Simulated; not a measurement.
# Al(111) / 5.0 Å vacuum / Al(111): how fine must the k-mesh be?, part 2 of 2

Aim: the cost and the error of coarse meshes across the current in Al(111) / 5.0 Å vacuum / Al(111).

unnamed code; plane-wave DFT, PBE, PAW files; density and current solved under bias between two reservoirs (Landauer), atoms on ideal sites.

So far. Step 4 (Transmission mesh of span 50 Å): The biased cycles converged, and the potential of a lead differs from one period to the next by at most 13 meV, within some hundredths of an eV as wanted.

**5. Transmission mesh of span 90 Å**

This rung takes 12×12 points for the density and 38×38 for the transmission; the ladder names a rung by the width, 90 Å, that the transmission's count times the spacing of lattice rows has to reach.

input.yaml reads:

```yaml
crystal:
  lattice:
    - [2.862347037, 0.0, 0.0]
    - [-1.4311735185, 2.4788652485, 0.0]
    - [0.0, 0.0, 65.7419313834]
  atoms:
    - { symbol: Al, position: [0.0, 0.0, 0.1064769448] }
    - { symbol: Al, position: [0.3333333333, 0.6666666667, 0.1420265023] }
    - { symbol: Al, position: [0.6666666667, 0.3333333333, 0.1775760598] }
    - { symbol: Al, position: [0.0, 0.0, 0.2131256173] }
    - { symbol: Al, position: [0.3333333333, 0.6666666667, 0.2486751748] }
    - { symbol: Al, position: [0.6666666667, 0.3333333333, 0.2842247323] }
    - { symbol: Al, position: [0.0, 0.0, 0.3197742898] }
    - { symbol: Al, position: [0.3333333333, 0.6666666667, 0.3553238472] }
    - { symbol: Al, position: [0.6666666667, 0.3333333333, 0.3908734047] }
    - { symbol: Al, position: [0.0, 0.0, 0.4264229622] }
    - { symbol: Al, position: [0.3333333333, 0.6666666667, 0.4619725197] }
    - { symbol: Al, position: [0.0, 0.0, 0.5380274803] }
    - { symbol: Al, position: [0.3333333333, 0.6666666667, 0.5735770378] }
    - { symbol: Al, position: [0.6666666667, 0.3333333333, 0.6091265953] }
    - { symbol: Al, position: [0.0, 0.0, 0.6446761528] }
    - { symbol: Al, position: [0.3333333333, 0.6666666667, 0.6802257102] }
    - { symbol: Al, position: [0.6666666667, 0.3333333333, 0.7157752677] }
    - { symbol: Al, position: [0.0, 0.0, 0.7513248252] }
    - { symbol: Al, position: [0.3333333333, 0.6666666667, 0.7868743827] }
    - { symbol: Al, position: [0.6666666667, 0.3333333333, 0.8224239402] }
    - { symbol: Al, position: [0.0, 0.0, 0.8579734977] }
    - { symbol: Al, position: [0.3333333333, 0.6666666667, 0.8935230552] }
kpoints:
  mp_grid: { grid: [12, 12, 1] }
hamiltonian:
  xc: pbe
scf:
  occupations: { method: fermi_dirac, width: 0.1 }
  max_iter: 80
output:
  current_voltage:
    leads: [[4, 5], [15, 16]]
    bias: [0.5]
    kmesh: [38, 38]
    de: 0.036
    electrode_ends: [10, 11]
  write_potential: true
  write_density: true
  volumetric_format: npy
```

The run is started by

```bash
dft run input.yaml --threads 8 --pin off --max-ram 14336MiB --backend cpu --events-out ev --progress --plain --runs-dir out
```

Numbers of over 12 decimals in the logs are rounded to 6 here.

Output:

```text
[...]
Crystal: 22 atoms, lattice volume = 466.463 Å³
Basis set: ecut = 420 eV, 9159 PW (Γ)
Bands: 55, of which v1, the nominal top of the filled ones, is band 33 counted from 1 (32 counted from 0)
Symmetry: 12 space group operations
[...]
k-points: 19 of 144
[...]
SCF iter   1: F=—  HF=-11823.808334 eV  |F-HF|=—  |Δ(HF+E_count)|=         —  Δρ=1.24e-3  dr2=1.10e-1  ethr=1.77e-3  ⟨swp⟩=12.0  Hψ=6971  notcnv=0  defer=35
[...]
SCF iter   7: F=-11823.804395 eV  HF=-11823.804395 eV  |F-HF|=3.56e-9  |Δ(HF+E_count)|=   2.41e-8  Δρ=6.40e-7  dr2=8.61e-9  ethr=1.52e-10  ⟨swp⟩=7.2  Hψ=2123  notcnv=0
SCF 1 converged in 7 iterations: F = -11823.804395 eV  dr2 = 8.61e-9
[...]
bias +0 V, iteration  1: dr2 2.63e-2 eV, mean Fermi level 5.3011 eV
bias +0 V, iteration  2: dr2 1.05e-3 eV, mean Fermi level 5.3008 eV
bias +0 V, iteration  3: dr2 1.72e-5 eV, mean Fermi level 5.3005 eV
bias +0 V, iteration  4: dr2 4.10e-7 eV, mean Fermi level 5.3005 eV
bias +0 V, iteration  5: dr2 5.92e-8 eV, mean Fermi level 5.3004 eV
bias +0.5 V, iteration  1: dr2 1.10e2 eV, mean Fermi level 5.3057 eV
bias +0.5 V, iteration  2: dr2 4.45e0 eV, mean Fermi level 5.2982 eV
bias +0.5 V, iteration  3: dr2 4.06e-3 eV, mean Fermi level 5.3022 eV
bias +0.5 V, iteration  4: dr2 1.87e-4 eV, mean Fermi level 5.3021 eV
bias +0.5 V, iteration  5: dr2 1.71e-5 eV, mean Fermi level 5.3023 eV
bias +0.5 V, iteration  6: dr2 2.23e-6 eV, mean Fermi level 5.3023 eV
bias +0.5 V, iteration  7: dr2 4.41e-7 eV, mean Fermi level 5.3024 eV
bias +0.5 V, iteration  8: dr2 6.48e-8 eV, mean Fermi level 5.3024 eV
transmission: 406 of 4060 steps passed
transmission: 812 of 4060 steps passed
[...]
transmission: 4060 of 4060 steps passed
[...]
SCF converged after 7 iterations
Free energy (F): -11823.804395 eV
[...]
Internal energy: -11823.488832 eV  (E = F + TS)
E sigma→0 (E₀):  -11823.646614 eV
Entropy (-TS):   -0.315563 eV (-14.344 meV/atom)
Fermi energy:    5.305667 eV
[...]
--- Band table (eV; the first three rows and the last of 19) ---
  k-point 0: bands = [... 29 lower, 5.0391, 6.0896, 6.3662, 7.3224, 7.6798, 8.4417, 8.8430, 9.1835, ... 18 higher]
  k-point 1: bands = [... 29 lower, 5.1916, 6.2408, 6.5154, 7.4709, 7.8258, 8.5914, 8.9897, 9.3379, ... 18 higher]
  k-point 2: bands = [... 29 lower, 5.6402, 6.6800, 6.9455, 7.8871, 8.2254, 8.9848, 9.3437, 9.7464, ... 18 higher]
  k-point 18: bands = [... 29 lower, 3.2697, 3.6585, 3.6585, 3.6620, 3.6620, 3.7915, 3.7939, 4.0789, ... 18 higher]
--- Current–voltage curve ---
[...]
electrodes : end at 30.37 and 35.37 Å
  density    : 95 bands, filled at a thermal energy of 1.000e-1 eV; current at 300 K
[...]
+0.5     2.8429e-6           2.8371e-6            2.8427e-6       3.5577e-9     +0.477           8.57e-3           20.8   8
  At 0 V the conductance is 5.5880e-6 S, 7.8755e13 S/m².
```

Wall time 2.4 min (8 threads of Arm Neoverse V1, shared host); peak memory 2.7 GiB; 16 min of CPU time.

This step gave:

```
free energy                               : -11823.8044 eV
energy at zero smearing                   : -11823.6466 eV
Fermi energy                              : 5.306 eV
conductance at 0 V                        : 7.88e13 S/m²
conductance at 0 V per cell               : 0.07212 G₀
current at 0.5 V                          : 2.84e-6 A
voltage drop at 0.5 V                     : 0.4772 V
I/V at the lowest positive bias, per cell : 0.07338 G₀
```

Cell area 7.095 Å². The current through one cell, I by bias:

```csv
bias (V),"current through one cell, I (μA)"
0.000,0
0.500,2.84
```

Curves for up to five of the biases; the window between the two Fermi levels is ±V/2. Table of transmission per spin, zone mean by energy, zero at the mean Fermi level; read off at these points:

```
energy (eV)     0 V   0.5 V
     -0.540       -  0.0582
     -0.504       -  0.0593
     -0.468       -  0.0600
     -0.432       -  0.0594
     -0.396       -  0.0613
     -0.360       -  0.0626
     -0.324       -  0.0607
     -0.288  0.0759  0.0633
     -0.252  0.0731  0.0675
     -0.216  0.0715  0.0702
     -0.180  0.0658  0.0755
     -0.144  0.0671  0.0652
     -0.108  0.0700  0.0660
     -0.072  0.0680  0.0710
     -0.036  0.0722  0.0733
      0.000  0.0705  0.0757
      0.036  0.0741  0.0717
      0.072  0.0733  0.0731
      0.108  0.0736  0.0789
      0.144  0.0791  0.0757
      0.180  0.0779  0.0791
      0.216  0.0797  0.0793
      0.252  0.0814  0.0884
      0.288  0.0833  0.0879
      0.324       -  0.0833
      0.360       -  0.0851
      0.396       -  0.0881
      0.432       -  0.0911
      0.468       -  0.0931
      0.504       -  0.0969
      0.540       -  0.0966
```

Table of open channels of the leads at 0 V, zone mean by energy, zero at the Fermi level:

```
energy (eV)  channels left  channels right
     -0.288           1.26            1.26
     -0.252           1.26            1.26
     -0.216           1.26            1.26
     -0.180           1.28            1.28
     -0.144           1.28            1.28
     -0.108           1.31            1.31
     -0.072           1.31            1.31
     -0.036           1.32            1.32
      0.000           1.34            1.34
      0.036           1.35            1.35
      0.072           1.35            1.35
      0.108           1.38            1.38
      0.144           1.39            1.39
      0.180           1.39            1.39
      0.216           1.39            1.39
      0.252           1.42            1.42
      0.288           1.42            1.42
```

Hartree potential energy less that at 0 V, planar mean, 0.5 V against z:

z (Å), Hartree potential energy less that at 0 V, planar mean, 0.5 V (eV) and a bar from the least value:
```
        0     -0.011 ##############
        2      0.089 ####################
        4      0.187 ##########################
        6      0.252 ##############################
        8      0.252 ##############################
       10      0.251 ##############################
       12      0.250 ##############################
       14      0.248 ##############################
       16      0.247 ##############################
       18      0.244 ##############################
       20      0.243 #############################
       22      0.242 #############################
       24      0.241 #############################
       26      0.241 #############################
       28      0.241 #############################
       30      0.241 #############################
       32      0.174 #########################
       34     -0.204 ###
       36     -0.239 #
       38     -0.238 #
       40     -0.239 #
       42     -0.238 #
       44     -0.235 #
       46     -0.235 #
       48     -0.239 #
       50     -0.246 
       52     -0.249 
       54     -0.247 
       56     -0.247 
       58     -0.248 
       60     -0.252 
       62     -0.194 ###
       64     -0.097 #########
```

The conductance at 0 V is 7.9e13 S/m², 3.7 % under the 8.2e13 S/m² of the last finished run.

**6. Current against the setting**

This step: plane-wave DFT, PBE, PAW files; density and current solved under bias between two reservoirs (Landauer), atoms on ideal sites; current against the mesh across the current.

Current at 0.5 V against span of the transmission's mesh:

```csv
span of the transmission's mesh (Å),current at 0.5 V (μA)
12.0,2.82
25.0,2.88
50.0,2.89
90.0,2.84
```

The conductance at 0 V by span of the transmission's mesh:

| span of the transmission's mesh (Å) | conductance at 0 V (S/m²) |
| --- | --- |
| 12.0 | 7.2e13 |
| 25.0 | 8.6e13 |
| 50.0 | 8.2e13 |
| 90.0 | 7.9e13 |

**7. Outcome**

```
current at 0.5 V, least span asked of the mesh across the current 50 Å : 2.887 µA
current at 0.5 V, least span asked of the mesh across the current 90 Å : 2.843 µA
```

In words: Over the ladder the current at 0.5 V spans 2.2 %. Against the dearest finished run (2.4 min), the cheapest (27 s) is 0.64 % off in the current and the next-dearest (66 s) 1.6 %. The dearest run is a reference, not a converged limit. Both meshes change along the ladder, but the two middle rungs share the density's mesh: between them the current moves by 0.10 %, the effect of the transmission's mesh alone. On every other k-point the current of the dearest run differs by up to 0.20 % (at 0.5 V), a sign, though no proof, that the mesh serves. The drop across the junction at 0.5 V runs from 0.476 to 0.490 V, and the leads' misfit from 13 to 35 meV.

[Logs are printed without paths, hosts, clocks, repeated set-up lines and the standing remarks that a program may print on its own settings, such as how far it seeks lower states.]

[Hosts, paths, dates, database ids (printed as entryN), source tags and the programs' standing remarks are cut or masked in the printed files.]
